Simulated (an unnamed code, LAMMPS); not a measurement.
# Charge trapping in glassy 67SiO2-6Al2O3-28SrO (mol %) (102 atoms), part 2 of 4

Does an extra electron or hole in glassy 67SiO2-6Al2O3-28SrO (mol %) (102 atoms) stay spread out, or do the atoms trap it?

unnamed code; Kohn-Sham DFT, RPBE, PAW (set soft_1), plane waves.

The cell: 24 Si, 4 Al, 10 Sr and 64 O. The quench rate of 10 K/ps far exceeds what a furnace or splat quench reaches. The network of bonds at the start is that of the classical potential that made the cell. Only the Γ point is sampled, in a cell whose shortest periodic width is 11 Å.

So far. Step 2 (Single point at the start): The r.m.s. force at the start is 1.4 eV/Å. Step 3 (Relaxation): The relaxation converged after 20 steps, 10.2 eV below its start, with a largest force component of 0.038 eV/Å.

## Step 4: Single point at the relaxed geometry

One more single point at the end of the walk gives the fuller output and checks the residual forces.

The input, input.yaml:

```yaml
crystal:
  lattice:
    - [11.33364, 0.0, 0.0]
    - [0.0, 11.33364, 0.0]
    - [0.0, 0.0, 11.33364]
  atoms:
    - { symbol: Si, position: [0.41102, 0.91837, 0.10994] }
    - { symbol: Si, position: [0.01998, 0.55083, 0.34082] }
    - { symbol: Si, position: [0.4571, 0.3091, 0.5047] }
    - { symbol: Si, position: [0.16293, 0.3027, 0.9232] }
    - { symbol: Si, position: [0.5711, 0.43087, 0.7145] }
    - { symbol: Si, position: [0.04068, 0.79771, 0.23607] }
    [... 90 atom lines left out ...]
    - { symbol: O, position: [0.22112, 0.16907, 0.95194] }
    - { symbol: O, position: [0.72613, 0.24315, 0.97699] }
    - { symbol: O, position: [0.30706, 0.80259, 0.3978] }
    - { symbol: O, position: [0.98693, 0.74179, 0.11346] }
    - { symbol: O, position: [0.87602, 0.4739, 0.97131] }
    - { symbol: O, position: [0.1119, 0.61706, 0.62321] }
kpoints:
  mp_grid: { grid: [1, 1, 1] }
hamiltonian:
  xc: rpbe
  pseudopotentials: { kind: paw, paw: { folder: soft_1 } }
scf:
  occupations: { method: fermi_dirac, width: 0.025 }
output:
  forces: true
  stress: true
  populations: intrinsic
  dos:
    method: { smearing: { sigma: 0.15 } }
    de: 0.1
    projected: { site_lists: { Al: [Al], O: [O], Si: [Si], Sr: [Sr] } }
  eigenvalues: true
  write_density: true
  write_potential: true
  volumetric_format: npy
  elf: true
```

On the command line:

```console
$ dft run input.yaml --threads 4 --pin off --max-ram 8192MiB --backend cpu --events-out ev --progress --plain --runs-dir out
```

Numbers of over 12 decimals in the logs are rounded to 6 here.

The log of the run:

```text
[...]
Crystal: 102 atoms, lattice volume = 1455.822 Å³
Basis set: ecut = 420 eV, 28425 PW (Γ), exchange–correlation on 160×160×160 points (8 copies of the dense FFT grid, shifted against one another)
Bands: 398, of which v1, the nominal top of the filled ones, is band 296 counted from 1 (295 counted from 0)
Symmetry: 1 space group operations
[...]
k-points: 1
[...]
SCF iter   1: F=—  HF=-89616.216159 eV  |F-HF|=—  |Δ(HF+E_count)|=         —  Δρ=9.19e-2  dr2=1.79e2  ethr=3.10e-3  ⟨swp⟩=8.0  Hψ=2214  notcnv=0  defer=79
[...]
SCF iter  13: F=-89561.476563 eV  HF=-89561.476563 eV  |F-HF|=3.07e-8  |Δ(HF+E_count)|=   4.96e-7  Δρ=1.91e-6  dr2=5.22e-8  ethr=1.69e-11  ⟨swp⟩=26.0  Hψ=4643  notcnv=0
SCF 1 converged in 13 iterations: F = -89561.476563 eV  dr2 = 5.22e-8
[...]
SCF converged after 13 iterations
Free energy (F): -89561.476563 eV
[...]
Internal energy: -89561.476563 eV  (E = F + TS)
E sigma→0 (E₀):  -89561.476563 eV
Fermi energy:    6.775175 eV
[...]
--- Forces (eV/Å), atoms counted from 1 ---
  atom   1  Si     0.00383027    -0.00537628     0.02178208
  atom   2  Si     0.00854706     0.00316612    -0.00408260
  atom   3  Si     0.01057844    -0.00245651    -0.00399891
  atom   4  Si    -0.01763713     0.01431858     0.00320706
  atom   5  Si    -0.00801422     0.00826339     0.00154246
  atom   6  Si     0.00596174     0.01264946     0.00639626
  atom   7  Si    -0.00750280     0.00336179     0.00436157
  atom   8  Si    -0.00484700     0.00406232     0.00259802
  atom   9  Si     0.00580711    -0.00556700     0.00763528
  atom  10  Si     0.01240408     0.00606536     0.01531758
  atom  11  Si    -0.01188480    -0.02327105     0.01027361
  atom  12  Si    -0.01430169    -0.01274561     0.00860825
  atom  13  Si     0.00335090     0.00585706     0.00736287
  atom  14  Si     0.01889370     0.00280389    -0.00433715
[...]
atom 101  O      0.00122603    -0.01517011     0.01101102
  atom 102  O      0.00552482    -0.00197269    -0.02039283
  max |Σ_I F_I| component: 1.97e-4 eV/Å
--- Stress (GPa, compression-positive) ---
        3.787648      -0.174526       0.128656
       -0.174527       2.054150       0.239193
        0.128658       0.239200       1.034656
  P = ⅓ Tr σ = 2.2922 GPa (22.922 kbar)
--- Band table (eV) ---
[...]
--- intrinsic populations: 102 sites ---
  site symbol       q [e]
     0     Si      2.3124
     1     Si      2.3626
     2     Si      2.3947
[...]
101      O      6.9175
  spilling = -0.000000 (of n_electrons = 592.000000)
```

Wall time 26 s (4 threads of Intel Xeon Platinum 8488C (Sapphire Rapids), shared host); peak memory 2.1 GiB; 94 s of CPU time.

The run gave:

- free energy: -89561.4766 eV
- free energy per atom: -878.0537 eV/atom
- SCF cycles: 13
- pressure: 2.292 GPa
- r.m.s. force component: 0.0089 eV/Å
- longest force: 0.03704 eV/Å
- Fermi energy: 6.775 eV
- gap (highest filled to lowest empty level): 3.463 eV

Intrinsic-atomic-orbital charges by element:

| element | coordination | atoms | mean charge (e) | spread | least | most |
| --- | --- | --- | --- | --- | --- | --- |
| Al | all | 4 | 1.28 | 0.0251 | 1.26 | 1.33 |
| O | all | 64 | -0.971 | 0.122 | -1.32 | -0.841 |
| Si | all | 24 | 1.62 | 0.0561 | 1.48 | 1.71 |
| Sr | all | 10 | 1.81 | 0.0156 | 1.78 | 1.84 |

States in the cell by windows of 1 eV, zero at the Fermi level; the larger projections on atomic orbitals stand beside the total:

| from (eV) | to (eV) | total | O p | Si p |
| --- | --- | --- | --- | --- |
| -10 | -9 | 16.6 | 11.7 | 2.2 |
| -9 | -8 | 30.8 | 23.3 | 5.2 |
| -8 | -7 | 22.6 | 17.4 | 2.7 |
| -7 | -6 | 50.3 | 41.2 | 4.2 |
| -6 | -5 | 64.6 | 57.1 | 2.9 |
| -5 | -4 | 77.6 | 71.9 | 1.9 |
| -4 | -3 | 66.3 | 62.6 | 1.1 |
| -3 | -2 | 25.0 | 23.7 | 0.3 |
| -2 | -1 | 4.8 | 4.6 | 0.1 |
| -1 | 1 | 0.0 | 0.0 | 0.0 |
| 1 | 2 | 2.0 | 0.0 | 0.0 |
| 2 | 3 | 1.4 | 0.1 | 0.1 |
| 3 | 4 | 25.1 | 1.7 | 2.9 |
| 4 | 5 | 46.1 | 3.1 | 7.2 |

Between -26 and -10 eV lie 213 more states.

The levels nearest the highest filled one (over half full), pooled over k-points and spins:

```csv
level less the highest filled one (eV),occupation
-0.848,2
-0.701,2
-0.623,2
-0.335,2
-0.110,2
0,2
3.46,0
4.64,0
4.95,0
5.02,0
5.08,0
5.21,0
```

Valence density in the ab plane at fractional z = 0.236, with atoms of Si and Sr and O within 0.2 Å of it. It is the smooth field of the valence electrons, not physical close to the nuclei.

Ten steps, logarithmic in the rise over the least value, from '0' (0.0 e/Å³) to '9' (7.0 e/Å³), each cell a mean:
```
53111122358996322233245776422456
74222333356775311222347998533578
65345775433432111111236897523467
53457997421111000000013554211345
32357886311110000000001222100123
33334543100000000000013444210123
33322111000000000000136777521123
33210011101111000000147777631112
22110122222332100000146777631112
22111233333443200000124565312233
53211233334443100001122221123676
64212233223321000013554310125899
53111233344321000136897421024798
31101123577631000136998521012454
10000014699752111124676310011121
00000013588743454322332111122210
00000001344435677631110001244321
23321000111135777641000001244321
56653100000024676531222211122223
77775200000001343222455421111125
77775200000000011113577531000125
56653100001110000123565421000013
23321100123443101223344321111111
21100111247885311233223432211122
```
Columns run along a (11.3 Å), rows up along b (11.3 Å). Atoms in or near the plane, at fractional coordinates: Si at (0.04, 0.80), Si at (0.63, 0.00), Si at (0.27, 0.51), Sr at (0.05, 0.16), Sr at (0.75, 0.67), O at (0.75, 0.92), O at (0.36, 0.98), O at (0.95, 0.50), O at (0.66, 0.44), O at (0.18, 0.84).

ELF in the ab plane at fractional z = 0.236, with atoms of Si and Sr and O within 0.2 Å of it. It is the smooth field of the valence electrons, not physical close to the nuclei.

Values, 13 rows by 16 columns, each cell a mean:
```
0.71 0.11 0.17 0.22 0.52 0.66 0.74 0.25 0.13 0.20 0.33 0.75 0.68 0.44 0.45 0.80
0.62 0.36 0.69 0.73 0.32 0.34 0.32 0.08 0.07 0.09 0.30 0.76 0.74 0.36 0.39 0.75
0.22 0.43 0.74 0.75 0.27 0.03 0.06 0.03 0.01 0.01 0.04 0.23 0.26 0.06 0.08 0.24
0.29 0.21 0.24 0.20 0.03 0.02 0.03 0.02 0.00 0.01 0.33 0.76 0.72 0.49 0.04 0.16
0.17 0.09 0.05 0.22 0.13 0.23 0.42 0.20 0.01 0.01 0.41 0.74 0.60 0.59 0.04 0.09
0.44 0.09 0.10 0.31 0.27 0.45 0.62 0.32 0.02 0.15 0.20 0.31 0.37 0.17 0.56 0.64
0.63 0.11 0.22 0.20 0.28 0.33 0.17 0.04 0.11 0.65 0.74 0.67 0.19 0.25 0.79 0.64
0.31 0.03 0.07 0.37 0.74 0.73 0.45 0.04 0.10 0.66 0.67 0.74 0.23 0.05 0.34 0.54
0.02 0.01 0.03 0.44 0.78 0.75 0.35 0.60 0.55 0.20 0.41 0.26 0.07 0.42 0.41 0.12
0.39 0.46 0.13 0.11 0.39 0.24 0.48 0.77 0.81 0.29 0.10 0.08 0.12 0.59 0.65 0.18
0.68 0.69 0.58 0.02 0.01 0.01 0.24 0.59 0.45 0.22 0.72 0.68 0.18 0.10 0.12 0.43
0.74 0.74 0.34 0.03 0.05 0.25 0.19 0.02 0.04 0.29 0.72 0.71 0.19 0.03 0.02 0.32
0.20 0.11 0.07 0.09 0.36 0.77 0.77 0.18 0.12 0.19 0.28 0.34 0.21 0.09 0.08 0.21
```
Columns run along a (11.3 Å), rows up along b (11.3 Å). Atoms in or near the plane, at fractional coordinates: Si at (0.04, 0.80), Si at (0.63, 0.00), Si at (0.27, 0.51), Sr at (0.05, 0.16), Sr at (0.75, 0.67), O at (0.75, 0.92), O at (0.36, 0.98), O at (0.95, 0.50), O at (0.66, 0.44), O at (0.18, 0.84).

Filled and empty levels are parted by 3.46 eV (at Γ alone); a semilocal functional tends to put such gaps too low. In a disordered cell it changes from sample to sample, and tail or defect levels can set it. Mean intrinsic-atomic-orbital charges: Al +1.28, O -0.97, Si +1.62, Sr +1.81 e.

## Step 5: An extra electron, atoms held

The electron count changes by one with the atoms held: a vertical process, on a uniform background, with spin and a narrow Fermi–Dirac smearing. Its energy against the neutral cell hangs on the program's zero of potential.

The input, input.yaml:

```yaml
crystal:
  lattice:
    - [11.33364, 0.0, 0.0]
    - [0.0, 11.33364, 0.0]
    - [0.0, 0.0, 11.33364]
  atoms:
    [... the 102 atom lines of step 4 ...]
total_charge: -1
kpoints:
  mp_grid: { grid: [1, 1, 1] }
hamiltonian:
  xc: rpbe
  pseudopotentials: { kind: paw, paw: { folder: soft_1 } }
scf:
  occupations: { method: fermi_dirac, width: 0.01 }
  lower_state_search: "off"
output:
  forces: true
  stress: true
  populations: true
  dos:
    method: { smearing: { sigma: 0.08 } }
    de: 0.1
    projected: { site_lists: { Al: [Al], O: [O], Si: [Si], Sr: [Sr] } }
  eigenvalues: true
  write_density: true
  write_potential: true
  volumetric_format: npy
magnetization:
  spin_polarized: true
  initial_magnetization: 1
```

The log of the run:

```text
[...]
Crystal: 102 atoms, lattice volume = 1455.822 Å³
Basis set: ecut = 420 eV, 28425 PW (Γ), exchange–correlation on 160×160×160 points (8 copies of the dense FFT grid, shifted against one another)
Bands: 399, of which v1, the nominal top of the filled ones, is band 297 counted from 1 (296 counted from 0)
Symmetry: 1 space group operations
[...]
k-points: 1
[...]
Starting moments: Σ|m| = 1 μB on 102 of 102 sites
[...]
SCF iter   1: F=—  HF=-89607.886076 eV  |F-HF|=—  |Δ(HF+E_count)|=         —  Δρ=4.45e-2 (↑4.43e-2 ↓4.45e-2)  dr2=1.82e2  dr2_m=6.99e-2  M=1.000 μB ∫|m|=1.034 μB  β_m=1.00  ethr=3.10e-3  ⟨swp⟩=10.0  Hψ=4504  notcnv=0  defer=160
[...]
spin=Collinear: Resta preconditioning applied to the charge; magnetization (m = ρ↑ − ρ↓) channel mixes plain (no charge-response kernel on spin).
SCF iter   2: F=—  HF=-89574.256897 eV  |F-HF|=—  |Δ(HF+E_count)|=         —  Δρ=2.52e-2 (↑2.51e-2 ↓2.52e-2)  dr2=7.60e1  dr2_m=6.71e-3  M=1.000 μB ∫|m|=1.055 μB  β_m=0.30  ethr=3.10e-3  ⟨swp⟩=3.0  Hψ=1408  notcnv=0  defer=194
[...]
SCF iter   7: F=—  HF=-89552.957075 eV  |F-HF|=—  |Δ(HF+E_count)|=   1.03e-1  Δρ=8.93e-4 (↑8.93e-4 ↓7.91e-4)  dr2=2.15e-2  dr2_m=3.70e-3  M=0.891 μB ∫|m|=0.945 μB  β_m=0.30  ethr=3.66e-5  ⟨swp⟩=4.5  Hψ=1381  notcnv=0  defer=195
[...]
spin-set hold released at iteration 7 (site moments contracting): the magnetisation degrees of freedom join the quasi-Newton model from the next iteration; the mixer history was flushed
SCF iter   8: F=—  HF=-89552.973655 eV  |F-HF|=—  |Δ(HF+E_count)|=   1.66e-2  Δρ=6.41e-4 (↑6.41e-4 ↓5.69e-4)  dr2=1.19e-2  dr2_m=2.00e-3  M=0.899 μB ∫|m|=0.951 μB  β_m=0.65  ethr=3.63e-6  ⟨swp⟩=3.5  Hψ=1271  notcnv=0  defer=195
SCF iter   9: F=—  HF=-89553.002623 eV  |F-HF|=—  |Δ(HF+E_count)|=   2.90e-2  Δρ=2.17e-4 (↑2.17e-4 ↓2.05e-4)  dr2=2.68e-3  dr2_m=4.93e-5  M=0.900 μB ∫|m|=0.952 μB  β_m=0.63  ethr=2.01e-6  ⟨swp⟩=7.0  Hψ=1230  notcnv=0  defer=195
[...]
SCF iter  17: F=-89553.003975 eV  HF=-89553.003975 eV  |F-HF|=6.71e-9  |Δ(HF+E_count)|=   1.65e-7  Δρ=1.04e-6 (↑1.04e-6 ↓9.40e-7)  dr2=5.69e-8  dr2_m=6.23e-10  M=0.858 μB ∫|m|=0.907 μB  β_m=0.84  ethr=1.69e-11  ⟨swp⟩=23.0  Hψ=9322  notcnv=0
SCF iter  18: F=-89553.003975 eV  HF=-89553.003975 eV  |F-HF|=3.93e-10  |Δ(HF+E_count)|=   3.67e-8  Δρ=4.08e-7 (↑4.08e-7 ↓3.41e-7)  dr2=8.93e-9  dr2_m=7.55e-11  M=0.858 μB ∫|m|=0.906 μB  ethr=9.59e-12  ⟨swp⟩=7.0  Hψ=5108  notcnv=0
SCF 1 converged in 18 iterations: F = -89553.003975 eV  dr2 = 8.93e-9
[...]
SCF converged after 18 iterations
Magnetization: 0.8576 μB (296.9288 up, 296.0712 down)
Absolute magnetization: 0.9083 μB (∫|ρ↑−ρ↓|, with the PAW one-centre terms)
[...]
Per-site moments (μB) at R_I (Å): [(0.000835066, 0.672881), (0.00242792, 0.670109), (0.000975678, 0.661372), (0.00116348, 0.669025), (0.00114947, 0.657034), [...]
Free energy (F): -89553.003975 eV
[...]
Internal energy: -89552.998840 eV  (E = F + TS)
E sigma→0 (E₀):  -89553.001408 eV
Entropy (-TS):   -0.005135 eV (-0.050 meV/atom)
Fermi energy:    8.460831 eV
[...]
Σ components = -89553.003975   (vs F -89553.003975, Δ=0.00e0)
--- Forces (eV/Å), atoms counted from 1 ---
  atom   1  Si     0.01182539     0.05142576     0.05587739
  atom   2  Si    -0.07649262    -0.09060119    -0.07652889
  atom   3  Si    -0.00204587     0.03257366    -0.05195487
  atom   4  Si    -0.06880735     0.01323272     0.05123661
[...]
atom 102  O      0.05215861     0.02995848    -0.00099405
  max |Σ_I F_I| component: 5.41e-5 eV/Å
--- Stress (GPa, compression-positive) ---
        3.932612      -0.155481       0.142502
       -0.155482       2.306442       0.264829
        0.142504       0.264836       1.288879
  P = ⅓ Tr σ = 2.5093 GPa (25.093 kbar)
--- Band table (eV) ---
[...]
--- Löwdin populations: 102 sites ---
  site symbol       q [e]    m [muB]
     0     Si      2.2955     0.0059
     1     Si      2.3533     0.0129
     2     Si      2.3768     0.0056
[...]
101      O      6.8138     0.0017
  spilling = 0.013250 (of n_electrons = 593.000000)
```

The job ended after 61 s (4 threads; peak memory 3.3 GiB).

An extra electron, atoms held: the energy stands 8.47 eV above that of the reference, with a moment of 0.86 μB.

The levels nearest the highest filled one (over half full), pooled over k-points and spins:

```csv
level less the highest filled one (eV),occupation
-3.57,1
-3.47,1
-3.47,1
0,0.929
0.0514,0.071
1.13,0
1.29,0
1.49,0
```

Spin density in the ab plane at fractional z = 0.236, with atoms of Si and Sr and O within 0.2 Å of it.

Ten even steps from '_' (-1.37 × 1e-3 e/Å³) to '@' (6.35 × 1e-3 e/Å³), each cell a mean:
```
....::::::::::::::..==##==::..::::::--::::::..::::..::::::::....
....::::....::::::..........::::::::::--::::::**##--..::....::::
....::..::::::..::::::::::::::::::::::::::::..----::..::....::::
::::::..==@@==....::::::::::::::::::::::::::::......::::::::::::
::::::..::==--....::::::::::::::::::::--------::::::::----------
::::----::........::::::::::::::::::----------::::::::----------
::::----::::::::::::::::::::::::::::----====::..::::::------::::
..::::::::::::::::::::::::::::::::::----==--..::**==..::----::::
::::::::::::::::............::::::::------::..--==::..------::::
::::::::::::::::::..........::::::::::::--::::..::::------::::..
..::::::::::::::::::::::::::::::::::::::::::::::::------....::::
::..::::::::::::::::------::::::::::::........::------::..::%%@@
..::::::::::--::::..::------------::....--::__..::::::::..--%%++
::--------::::::..::::..::::--------....**%%....::::::::........
----------::::....++==....::::------::..::--....::::::::::::::::
--======----::....____........::::::::::......::::::......::::--
----======----::::........::--==--..::::::::::::::::........::--
::::----======----------::::..::----..::::::::::::::......::::::
..::::::==++============++++==::..::........::::::::::::::::::::
::++++::--==++========++**##%%**==--::::........::::::::::::::..
..--==::::==============++******++==--::..::::....::::::------::
::..::::::----------------====++++++++==::......::::::::--------
::::::::::----::::::::::::::----==**##++--::::::::::::----------
::::::::::::::::::..--++--..::::--==++--::::::::::::::----::::::
```
Columns run along a (11.3 Å), rows up along b (11.3 Å). Atoms in or near the plane, at fractional coordinates: Si at (0.04, 0.80), Si at (0.63, 0.00), Si at (0.27, 0.51), Sr at (0.05, 0.16), Sr at (0.75, 0.67), O at (0.75, 0.92), O at (0.36, 0.98), O at (0.95, 0.50), O at (0.66, 0.44), O at (0.18, 0.84).

(Part 2 of 4 ends here.)

[Logs are printed without paths, hosts, clocks, repeated set-up lines and the standing remarks that a program may print on its own settings, such as how far it seeks lower states.]

[Hosts, paths, dates, database ids (printed as entryN), source tags and the programs' standing remarks are cut or masked in the printed files.]
